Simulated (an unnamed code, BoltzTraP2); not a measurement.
# Carriers in Sr2SO (invented, alpha-NaFeO2 type), part 2 of 4

How do electrons and holes move in Sr2SO (invented, alpha-NaFeO2 type)? Find the band edges, their curvature and the transport coefficients against doping.

unnamed code; DFT PBE, scalar-relativistic, plane waves, PAW.

So far, gap on the ground-state mesh (eV): step 2 (a first look on a coarse mesh) 2.28; step 3 (relaxing cell and atoms) 2.45; step 4 (relaxing cell and atoms, k-mesh 9×9×9, smearing width 0.02 eV) 2.52. The relaxed cell has a = 3.959, c = 19.694 Å (conventional setting).

**6. Band mesh and path**

A mesh of 18×18×18 points at fixed density shows where the extrema lie and feeds the interpolation.

Input file input.yaml:

```yaml
crystal:
  lattice:
    - [1.9794680156, 1.1428463917, 6.564552342]
    - [-1.9794680156, 1.1428463917, 6.564552342]
    - [0.0, -2.2856927833, 6.564552342]
  atoms:
    - { symbol: O, position: [1.0, 0.0, 0.0] }
    - { symbol: S, position: [0.5, 0.5, 0.5] }
    - { symbol: Sr, position: [0.2603313032, 0.2603313032, 0.2603313032] }
    - { symbol: Sr, position: [0.7396686968, 0.7396686968, 0.7396686968] }
kpoints:
  mp_grid: { grid: [9, 9, 9] }
  band_path:
    path:
      - [[0.0, 0.0, 0.0], [0.5, 0.5, 0.5], [0.81312762, 0.18687238, 0.5]]
      - [[0.5, -0.18687238, 0.18687238], [0.5, 0.0, 0.0], [0.0, 0.0, 0.0], [0.34343619, -0.34343619, 0.0]]
      - [[0.65656381, 0.0, 0.34343619], [0.5, 0.0, 0.5], [0.0, 0.0, 0.0]]
    npoints: 8
hamiltonian:
  xc: pbe
scf:
  occupations: { method: gaussian, width: 0.01 }
  n_extra_bands: 10
output:
  eigenvalues: true
  boltztrap: { nscf_kmesh: [18, 18, 18] }
checkpoint:
  read: start.run
  write: ck
  compress: false
  write_wavefunctions: false
  write_every: 100000
```

The run is started by

```
> dft run input.yaml --threads 2 --pin off --max-ram 5120MiB --backend cpu --events-out ev --progress --plain --runs-dir out
```

Numbers of over 12 decimals in the logs are rounded to 6 here.

The log of the run:

```text
Warning: checkpoint.read: basis.xc_grid differs: saved 2, current 1 (points along each axis for each point of the dense box; where the key is left out runs that use forces, runs that use the stress, dielectric runs by a finite field, finite-displacement phonons, runs of phonons.displacement_patterns under a GGA or a meta-GGA, phonons by method: dfpt, dielectric runs by the response, runs on support functions, runs on [...]
[...]
Crystal: 4 atoms, lattice volume = 89.103 Å³
Basis set: ecut = 420 eV, 1755 PW (Γ), FFT grids on a1−a3, a2−a3, a3
Bands: 26, of which v1, the nominal top of the filled ones, is band 16 counted from 1 (15 counted from 0)
Symmetry: 12 space group operations
[...]
k-points: 85 of 729
[...]
SCF iter   7: F=-8564.826241 eV  HF=-8564.826241 eV  |F-HF|=1.82e-12  |Δ(HF+E_count)|=    0.00e0  Δρ=1.28e-9  dr2=9.79e-16  ethr=1.00e-12  ⟨swp⟩=1.0  Hψ=4760  notcnv=0
SCF 1 converged in 7 iterations: F = -8564.826241 eV  dr2 = 9.79e-16
[...]
NSCF: frozen V_eff on 59 k-points
[...]
SCF converged after 7 iterations
Free energy (F): -8564.826241 eV
[...]
Internal energy: -8564.826241 eV  (E = F + TS)
E sigma→0 (E₀):  -8564.826241 eV
Fermi energy:    8.182787 eV
[...]
--- Band table (eV; the first three rows and the last of 85) ---
  k-point 0: bands = [... 12 lower, 5.4738, 6.5225, 6.9250, 6.9250, 9.9578, 11.6279, 11.7365, 11.7365, ... 6 higher]
  k-point 1: bands = [... 12 lower, 5.5035, 6.3413, 6.5400, 6.8342, 10.3139, 11.4741, 12.0122, 12.0342, ... 6 higher]
  k-point 2: bands = [... 12 lower, 5.5720, 5.7822, 6.2221, 6.6340, 10.8899, 11.1067, 12.2327, 12.7153, ... 6 higher]
  k-point 84: bands = [... 12 lower, 5.6144, 5.8380, 6.4801, 6.6478, 10.7741, 11.4616, 12.0435, 12.5636, ... 6 higher]
```

The job ended after 22 s (2 threads of Arm Neoverse V2, shared host; peak memory 0.77 GiB; 43 s of CPU time).

Numbers from this step:

```
energy per atom : -2141.2066 eV
```

The electronic bands at the labelled points (eV, zero at the Fermi level of the run; v1 is the highest filled band, c1 the lowest empty one):

```
     point     v4     v3     v2     v1    c1    c2    c3    c4
         Γ  -2.71  -1.66  -1.26  -1.26  1.77  3.44  3.55  3.55
   halfway  -2.64  -2.16  -1.38  -1.38  2.36  3.16  3.81  3.81
         T  -2.56  -2.56  -1.52  -1.52  2.71  3.45  4.40  4.40
   halfway  -2.55  -2.11  -2.09  -1.85  2.31  2.93  3.62  4.84
        H2  -2.52  -2.52  -2.46  -2.33  2.93  3.63  4.19  5.12
jump to H0  -2.52  -2.52  -2.46  -2.33  2.93  3.63  4.19  5.12
   halfway  -2.69  -2.40  -2.34  -2.20  3.09  3.25  4.14  4.94
         L  -2.59  -2.50  -2.41  -1.86  2.61  2.65  4.33  5.64
   halfway  -2.59  -2.45  -2.03  -1.60  2.72  2.96  3.94  4.67
         Γ  -2.71  -1.66  -1.26  -1.26  1.77  3.44  3.55  3.55
   halfway  -2.52  -2.46  -2.25  -1.80  3.10  3.24  3.93  4.34
        S0  -2.55  -2.49  -2.48  -2.33  2.98  3.85  4.01  5.00
jump to S2  -2.55  -2.49  -2.48  -2.33  2.98  3.85  4.01  5.00
   halfway  -2.62  -2.49  -2.18  -2.10  1.82  4.27  4.36  5.64
         F  -2.65  -2.49  -1.95  -1.69  1.21  4.53  4.62  5.25
   halfway  -2.53  -2.48  -2.19  -1.71  2.52  3.46  3.87  4.53
         Γ  -2.71  -1.66  -1.26  -1.26  1.77  3.44  3.55  3.55
```

The path shows an indirect gap of 2.47 eV (valence top at Γ, conduction bottom at F). The least direct gap is 2.90 eV.

**7. Effective masses**

Central differences along 13 directions give the curvature at each extremum. Two step lengths are used, which the caption names.

input.yaml, the sections that differ from step 6:

```yaml
kpoints:
  mp_grid: { grid: [9, 9, 9] }
output:
  eigenvalues: true
  eigenstates:
    kpoints:
      - [0.0, -0.5, -0.5]
      - [0.002520337, -0.502520337, -0.5]
      - [0.001455117, -0.498544883, -0.502910234]
      - [0.008358248, -0.491641752, -0.491641752]
      - [0.002811071, -0.500753224, -0.502057847]
      - [0.000753224, -0.502811071, -0.497942153]
      - [0.007692321, -0.495871974, -0.494089826]
      - [-0.004128026, -0.507692321, -0.505910174]
      [... 151 more points cut here ...]
# crystal, hamiltonian, scf, checkpoint: as in step 6
```

The log of the run:

```text
[...]
Crystal: 4 atoms, lattice volume = 89.103 Å³
Basis set: ecut = 420 eV, 1755 PW (Γ), FFT grids on a1−a3, a2−a3, a3
Bands: 26, of which v1, the nominal top of the filled ones, is band 16 counted from 1 (15 counted from 0)
Symmetry: 12 space group operations
[...]
k-points: 85 of 729
[...]
SCF iter   7: F=-8564.826241 eV  HF=-8564.826241 eV  |F-HF|=1.82e-12  |Δ(HF+E_count)|=    0.00e0  Δρ=1.28e-9  dr2=9.79e-16  ethr=1.00e-12  ⟨swp⟩=1.0  Hψ=4760  notcnv=0
SCF 1 converged in 7 iterations: F = -8564.826241 eV  dr2 = 9.79e-16
[...]
SCF converged after 7 iterations
Free energy (F): -8564.826241 eV
[...]
Internal energy: -8564.826241 eV  (E = F + TS)
E sigma→0 (E₀):  -8564.826241 eV
Fermi energy:    8.182787 eV
[...]
--- Band table (eV; the first three rows and the last of 85) ---
  k-point 0: bands = [... 12 lower, 5.4738, 6.5225, 6.9250, 6.9250, 9.9578, 11.6279, 11.7365, 11.7365, ... 6 higher]
  k-point 1: bands = [... 12 lower, 5.5035, 6.3413, 6.5400, 6.8342, 10.3139, 11.4741, 12.0122, 12.0342, ... 6 higher]
  k-point 2: bands = [... 12 lower, 5.5720, 5.7822, 6.2221, 6.6340, 10.8899, 11.1067, 12.2327, 12.7153, ... 6 higher]
  k-point 84: bands = [... 12 lower, 5.6144, 5.8380, 6.4801, 6.6478, 10.7741, 11.4616, 12.0435, 12.5636, ... 6 higher]
```

It took 9 s on 2 threads; peak memory 0.42 GiB; 18 s of CPU time.

Numbers from this step:

| Property | Result |
| --- | --- |
| gap | 2.472 eV |
| least direct gap at the extrema | 2.902 eV |

Principal masses from central differences at 0.008 and 0.03 1/Å; none where several bands meet, where no mass tensor could be fitted or where the gap at the point is too small for a parabola. Band extrema:

```
      band  point  k1    k2    k3  valleys in the zone  degeneracy  E - E_VBM (eV)  direct gap there (eV)  m1 (m_e)  m2 (m_e)  m3 (m_e)  DOS mass of one valley (m_e)  conductivity mass (m_e)  non-parabolicity (1/eV)
conduction      F   0  -0.5  -0.5                    3           1           2.472                  2.902     0.334     0.379      1.33                         0.553                     0.47                        -
conduction      Γ   0     0     0                    1           1           3.033                  3.033     0.295     0.367     0.367                         0.342                     0.34                        -
   valence      Γ   0     0     0                    1           2               0                  3.033         -         -         -                             -                        -                        -
```

Cartesian directions of the cell. Directional masses, by row:

```
      band  point  branch from the edge  offset from the edge (eV)  m along 100 (m_e)  m along 010 (m_e)  m along 001 (m_e)  m along 110 (m_e)  m along 101 (m_e)  m along 011 (m_e)  m along 111 (m_e)
conduction      F                     1                          0              0.558              0.386              0.502              0.667              0.894              0.542               1.17
conduction      Γ                     1                          0              0.367              0.367              0.295              0.367              0.327              0.327               0.34
   valence      Γ                     1                          0               1.43               1.43               1.45               1.43               1.56               1.03               2.02
   valence      Γ                     2                          0              0.302              0.302               1.45              0.302              0.486              0.579              0.379
```

Band alignment, in eV, zero at the valence-band maximum:

```
              energy (eV)
conduction F         2.47
conduction Γ         3.03
   valence Γ         0.00
   valence Γ         0.00
```

The refined gap is 2.472 eV, 44 meV under the value on the ground-state mesh, which misses an extremum.

(Continued in part 3 of 4.)

[Launcher and loader lines and one remark on files are left out of these logs.]

[Logs are printed without paths, hosts, clocks, repeated set-up lines and the standing remarks that a program may print on its own settings, such as how far it seeks lower states.]

[Hosts, paths, dates, database ids (printed as entryN), source tags and the programs' standing remarks are cut or masked in the printed files.]
